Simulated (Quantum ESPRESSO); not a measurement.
# Collinear magnetic orders of TiSe2 with Quantum ESPRESSO

Does TiSe2 prefer parallel or opposed moments, or none?

Program: Quantum ESPRESSO 7.5. Level of theory: PBE with U = 3 eV on Ti d (ortho-atomic projectors); plane waves with GBRV 1.5 PBE potentials, no spin-orbit coupling. Results are calculated unless marked as measured.

## (1) The structure

The structure is trigonal, space group P-3m1 (No. 164). The conventional cell has a = 3.536 Å, b = 3.536 Å, c = 6.004 Å, α = 90.00°, β = 90.00°, γ = 120.00°. Nearest to Ti lie 6 Se at 2.55 Å. Se has 3 Ti at 2.55 Å nearest. Farther neighbours and most contacts between anions are not listed.

The cell comes from the Crystallography Open Database.

## (2) Start 1: ferro +

The signs are those of the starting moments on the seeded atoms, the atoms that are given a moment.

Input file pw.in:

```
&CONTROL
  calculation = 'scf'
  prefix = 'pwscf'
  outdir = './tmp'
  pseudo_dir = './pseudo'
  disk_io = 'nowf'
/
&SYSTEM
  ibrav = 0
  celldm(1) = 8
  nat = 3
  ntyp = 2
  ecutwfc = 40
  ecutrho = 280
  nbnd = 20
  occupations = 'smearing'
  smearing = 'fd'
  degauss = 0.00367493
  nspin = 2
  starting_magnetization(1) = 0.0833
  starting_magnetization(2) = 0
/
&ELECTRONS
  conv_thr = 6d-09
  electron_maxstep = 150
  mixing_beta = 0.3
/
ATOMIC_SPECIES
Ti     47.8670 ti_pbe_v1.4.uspp.F.UPF
Se     78.9710 se_pbe_v1.uspp.F.UPF
CELL_PARAMETERS alat
   0.8352589470846    0.0000000000000    0.0000000000000
  -0.4176294735423    0.7233554669178    0.0000000000000
   0.0000000000000    0.0000000000000    1.4182394565316
ATOMIC_POSITIONS crystal
Ti      0.0000000000    0.0000000000    0.0000000000
Se      0.3333333333    0.6666666667    0.2552000000
Se      0.6666666667    0.3333333333    0.7448000000
K_POINTS automatic
8 8 4 0 0 0
HUBBARD {ortho-atomic}
U Ti-3d 3.0000
```

Run with:

```sh
OMP_NUM_THREADS=1 mpirun -n 4 pw.x -nk 4 -in pw.in > pw.out
```

What it wrote:

```text
Program PWSCF v.7.5 starts

     Message from routine setup:
     using ibrav=0 with symmetry is DISCOURAGED, use correct ibrav instead

     K-points division:     npool     =       4
     Subspace diagonalization in iterative solution of the eigenvalue problem:

     G-vector sticks info
     --------------------
     sticks:   dense  smooth     PW     G-vecs:    dense   smooth      PW
     Sum         859     499    151                34615    15087    2539

     Using Slab Decomposition

     bravais-lattice index     =            0
     lattice parameter (alat)  =       8.0000  a.u.
     unit-cell volume          =     438.7250 (a.u.)^3
     number of atoms/cell      =            3
     number of atomic types    =            2
     number of electrons       =        24.00
     number of Kohn-Sham states=           20
     kinetic-energy cutoff     =      40.0000  Ry
     charge density cutoff     =     280.0000  Ry
     scf convergence threshold =      6.0E-09
     mixing beta               =       0.3000
     number of iterations used =            8  plain     mixing
     Exchange-correlation= SLA  PW   PBE  PBE
                           (   1   4   3   4   0   0   0)
     Hubbard projectors: ortho-atomic
     Hubbard parameters of DFT+U (Dudarev formulation) in eV:
     U(Ti-3d) =  3.0000

     Internal variables: lda_plus_u =T, lda_plus_u_kind = 0

     Internal variables: orbital_resolved =F, hub_pot_fix =F, apply_U = F

     celldm(1)=   8.000000  celldm(2)=   0.000000  celldm(3)=   0.000000
     celldm(4)=   0.000000  celldm(5)=   0.000000  celldm(6)=   0.000000

     crystal axes: (cart. coord. in units of alat)
               a(1) = (   0.835259   0.000000   0.000000 )
               a(2) = (  -0.417629   0.723355   0.000000 )
               a(3) = (   0.000000   0.000000   1.418239 )

     reciprocal axes: (cart. coord. in units 2 pi/alat)
               b(1) = (  1.197234  0.691223 -0.000000 )
               b(2) = (  0.000000  1.382446  0.000000 )
               b(3) = (  0.000000 -0.000000  0.705100 )

     PseudoPot. # 1 for Ti read from file:
     ti_pbe_v1.4.uspp.F.UPF
     Pseudo is Ultrasoft + core correction, Zval = 12.0
     Generated by new atomic code, or converted to UPF format
     Using radial grid of  851 points,  6 beta functions with:
                l(1) =   0
                l(2) =   0
                l(3) =   1
                l(4) =   1
                l(5) =   2
                l(6) =   2
     Q(r) pseudized with  6 coefficients,  rinner =    1.000   1.000   1.000
                                                       1.000   1.000

     PseudoPot. # 2 for Se read from file:
     se_pbe_v1.uspp.F.UPF
     Pseudo is Ultrasoft + core correction, Zval =  6.0
     Generated by new atomic code, or converted to UPF format
     Using radial grid of  877 points,  6 beta functions with:
                l(1) =   0
                l(2) =   0
                l(3) =   1
                l(4) =   1
                l(5) =   2
                l(6) =   2
     Q(r) pseudized with  8 coefficients,  rinner =    1.300   1.300   1.300
                                                       1.300   1.300

     atomic species   valence    mass     pseudopotential
     Ti               12.00    47.86700     Ti( 1.00)
     Se                6.00    78.97100     Se( 1.00)

     Starting magnetic structure
     atomic species   magnetization
     Ti              0.083
     Se              0.000

     12 Sym. Ops., with inversion, found

   Cartesian axes

     site n.     atom                  positions (alat units)
         1        Ti     tau(   1) = (   0.0000000   0.0000000   0.0000000  )
         2        Se     tau(   2) = (  -0.0000000   0.4822370   0.3619347  )
         3        Se     tau(   3) = (   0.4176295   0.2411185   1.0563047  )

     number of k points=    35  Fermi-Dirac smearing, width (Ry)=  0.0037
                       cart. coord. in units 2pi/alat
        k(    1) = (   0.0000000   0.0000000   0.0000000), wk =   0.0039062
        k(    2) = (   0.0000000   0.0000000   0.1762749), wk =   0.0078125
        k(    3) = (   0.0000000   0.0000000  -0.3525498), wk =   0.0039062
        k(    4) = (   0.0000000   0.1728058   0.0000000), wk =   0.0234375
        k(    5) = (   0.0000000   0.1728058   0.1762749), wk =   0.0234375
        [... 30 further k-points ...]

     Dense  grid:    34615 G-vectors     FFT dimensions: (  36,  36,  64)

     Smooth grid:    15087 G-vectors     FFT dimensions: (  27,  27,  45)

     Check: negative core charge=   -0.000002
     Generating pointlists ...
     new r_m :   0.2487 (alat units)  1.9897 (a.u.) for type    1
     new r_m :   0.2487 (alat units)  1.9897 (a.u.) for type    2

     Initial potential from superposition of free atoms

     starting charge      22.9998, renormalised to      24.0000

     negative rho (up, down):  6.781E-04 5.728E-04

     STARTING HUBBARD OCCUPATIONS:

     =================== HUBBARD OCCUPATIONS ===================
     ------------------------ ATOM    1 ------------------------
     Tr[ns(  1)] (up, down, total) =   1.00000  0.00000  1.00000
     Atomic magnetic moment for atom   1 =   1.00000
     [... lines left out ...]
     Number of occupied Hubbard levels =    1.0000

     Atomic wfc used for Hubbard projectors are orthogonalized

     Starting wfcs are   18 randomized atomic wfcs +    2 random wfcs

     Self-consistent Calculation

     iteration #  1     ecut=    40.00 Ry     beta= 0.30
     Davidson diagonalization with overlap
     ethr =  1.00E-02,  avg # of iterations =  4.8

     =================== HUBBARD OCCUPATIONS ===================
     ------------------------ ATOM    1 ------------------------
     Tr[ns(  1)] (up, down, total) =   1.13670  0.78995  1.92665
     Atomic magnetic moment for atom   1 =   0.34675
     [... lines left out ...]
     Number of occupied Hubbard levels =    1.9266

     Threshold (ethr) on eigenvalues was too large:
     Diagonalizing with lowered threshold

     Davidson diagonalization with overlap
     ethr =  9.57E-04,  avg # of iterations =  1.1

     negative rho (up, down):  6.453E-04 6.090E-04

     total energy              =    -206.47887971 Ry
     estimated scf accuracy    <       0.24535973 Ry

     total magnetization       =     0.06 Bohr mag/cell
     absolute magnetization    =     0.57 Bohr mag/cell

     iteration #  2     ecut=    40.00 Ry     beta= 0.30
     Davidson diagonalization with overlap
     ethr =  1.02E-03,  avg # of iterations =  2.0

     negative rho (up, down):  5.846E-04 5.980E-04

     total energy              =    -206.49514406 Ry
     estimated scf accuracy    <       0.08402659 Ry

     total magnetization       =     0.12 Bohr mag/cell
     absolute magnetization    =     0.56 Bohr mag/cell

     iteration #  3     ecut=    40.00 Ry     beta= 0.30
     Davidson diagonalization with overlap
     ethr =  3.50E-04,  avg # of iterations =  2.4

     negative rho (up, down):  5.588E-04 6.021E-04

     total energy              =    -206.50738699 Ry
     estimated scf accuracy    <       0.06485639 Ry

     total magnetization       =     0.03 Bohr mag/cell
     absolute magnetization    =     0.39 Bohr mag/cell

     [... further iterations left out ...]

     iteration # 13     ecut=    40.00 Ry     beta= 0.30
     Davidson diagonalization with overlap
     ethr =  8.47E-08,  avg # of iterations =  2.4

     negative rho (up, down):  5.241E-04 5.248E-04

     total energy              =    -206.51655857 Ry
     estimated scf accuracy    <       0.00000016 Ry

     total magnetization       =     0.00 Bohr mag/cell
     absolute magnetization    =     0.00 Bohr mag/cell

     iteration # 14     ecut=    40.00 Ry     beta= 0.30
     Davidson diagonalization with overlap
     ethr =  6.47E-10,  avg # of iterations =  7.5

     negative rho (up, down):  5.242E-04 5.249E-04

     total energy              =    -206.51655992 Ry
     estimated scf accuracy    <       0.00000009 Ry

     total magnetization       =     0.00 Bohr mag/cell
     absolute magnetization    =     0.00 Bohr mag/cell

     iteration # 15     ecut=    40.00 Ry     beta= 0.30
     Davidson diagonalization with overlap
     ethr =  3.91E-10,  avg # of iterations =  1.4

     negative rho (up, down):  5.245E-04 5.246E-04

     total energy              =    -206.51655989 Ry
     estimated scf accuracy    <       0.00000002 Ry

     total magnetization       =     0.00 Bohr mag/cell
     absolute magnetization    =     0.00 Bohr mag/cell

     iteration # 16     ecut=    40.00 Ry     beta= 0.30
     Davidson diagonalization with overlap
     ethr =  7.25E-11,  avg # of iterations =  3.1

     negative rho (up, down):  5.245E-04 5.246E-04

     Magnetic moment per site  (integrated on atomic sphere of radius R)
     atom   1 (R=0.249)  charge=  9.7908  magn=  0.0002
     atom   2 (R=0.249)  charge=  3.9183  magn= -0.0000
     atom   3 (R=0.249)  charge=  3.9183  magn= -0.0000

     End of self-consistent calculation

     =================== HUBBARD OCCUPATIONS ===================
     ------------------------ ATOM    1 ------------------------
     Tr[ns(  1)] (up, down, total) =   1.12086  1.12064  2.24151
     Atomic magnetic moment for atom   1 =   0.00022
     [... lines left out ...]
     Number of occupied Hubbard levels =    2.2415

     [... lines left out ...]
     the Fermi energy is     8.3174 ev

!    total energy              =    -206.51656001 Ry
     estimated scf accuracy    <          3.0E-09 Ry
     smearing contrib. (-TS)   =      -0.00044820 Ry
     internal energy E=F+TS    =    -206.51611180 Ry

     The total energy is F=E-TS. E is the sum of the following terms:
     one-electron contribution =     -77.53715397 Ry
     hartree contribution      =      46.83434347 Ry
     xc contribution           =     -77.46907878 Ry
     ewald contribution        =     -98.52072960 Ry
     Hubbard energy            =       0.17650707 Ry

     total magnetization       =     0.00 Bohr mag/cell
     absolute magnetization    =     0.00 Bohr mag/cell

     convergence has been achieved in  16 iterations

=------------------------------------------------------------------------------=
   JOB DONE.
=------------------------------------------------------------------------------=
```

The job ended after 17 s (4 MPI ranks of Intel Xeon Platinum 8488C (Sapphire Rapids), shared host; peak memory 0.46 GiB; 64 s of CPU time).

Spin moment in the atom's sphere by atom:

```
atom  spin moment in the atom's sphere (μB)
 Ti1                                 0.0002
 Se2                                 0.0000
 Se3                                 0.0000
```

This step gave:

| Quantity | Value |
| --- | --- |
| smearing term TS | 0.006098 eV |
| magnetization | 0 μB |
| absolute magnetization | 0 μB |
| final state | non-magnetic |

Valence density in the ac plane at fractional y = 0.000, with atoms of Ti within 0.2 Å of it. It is the smooth field of the valence electrons, not physical close to the nuclei.

Ten steps, logarithmic in the rise over the least value, from '_' (0.0 e/Å³) to '@' (8.0 e/Å³), each cell a mean:
```
@@@@%%++--::::::::::--**@@@@
@@%%##==--::::::::::--++##%%
**++==------------------==**
----::::--------------::::--
..::::::--------------::::..
......::------==----::::....
......::::----------::::....
____....::::------::::....__
______....::::::::::....____
________..............______
____________......__________
____________......__________
__________..........________
______......::::::....______
____....::::::--::::....____
......::::----------::......
......::------==----::::....
....::::------==------::::..
::::::::--------------::::::
++==--------------------====
%%%%**==--::::::::::--==**%%
@@@@%%++--::::::::::--**%%@@
**@@@@++--::::::::::--**@@@@
```
Columns run along a (3.5 Å), rows up along c (6.0 Å). Atoms in or near the plane, at fractional coordinates: Ti at (0.00, 0.00).

[end of part 1 of 2]

[Logs and program files are shortened in this print: banners, set-up blocks, solver, clock and traceback lines can be left out without a mark of their own.]

[Logs are printed without paths, hosts, clocks, repeated set-up lines and the standing remarks that a program may print on its own settings, such as how far it seeks lower states.]

[Hosts, paths, dates, database ids (printed as entryN), source tags and the programs' standing remarks are cut or masked in the printed files.]

[Where a cell is said to come from a database of computed structures, the database is the Materials Project.]
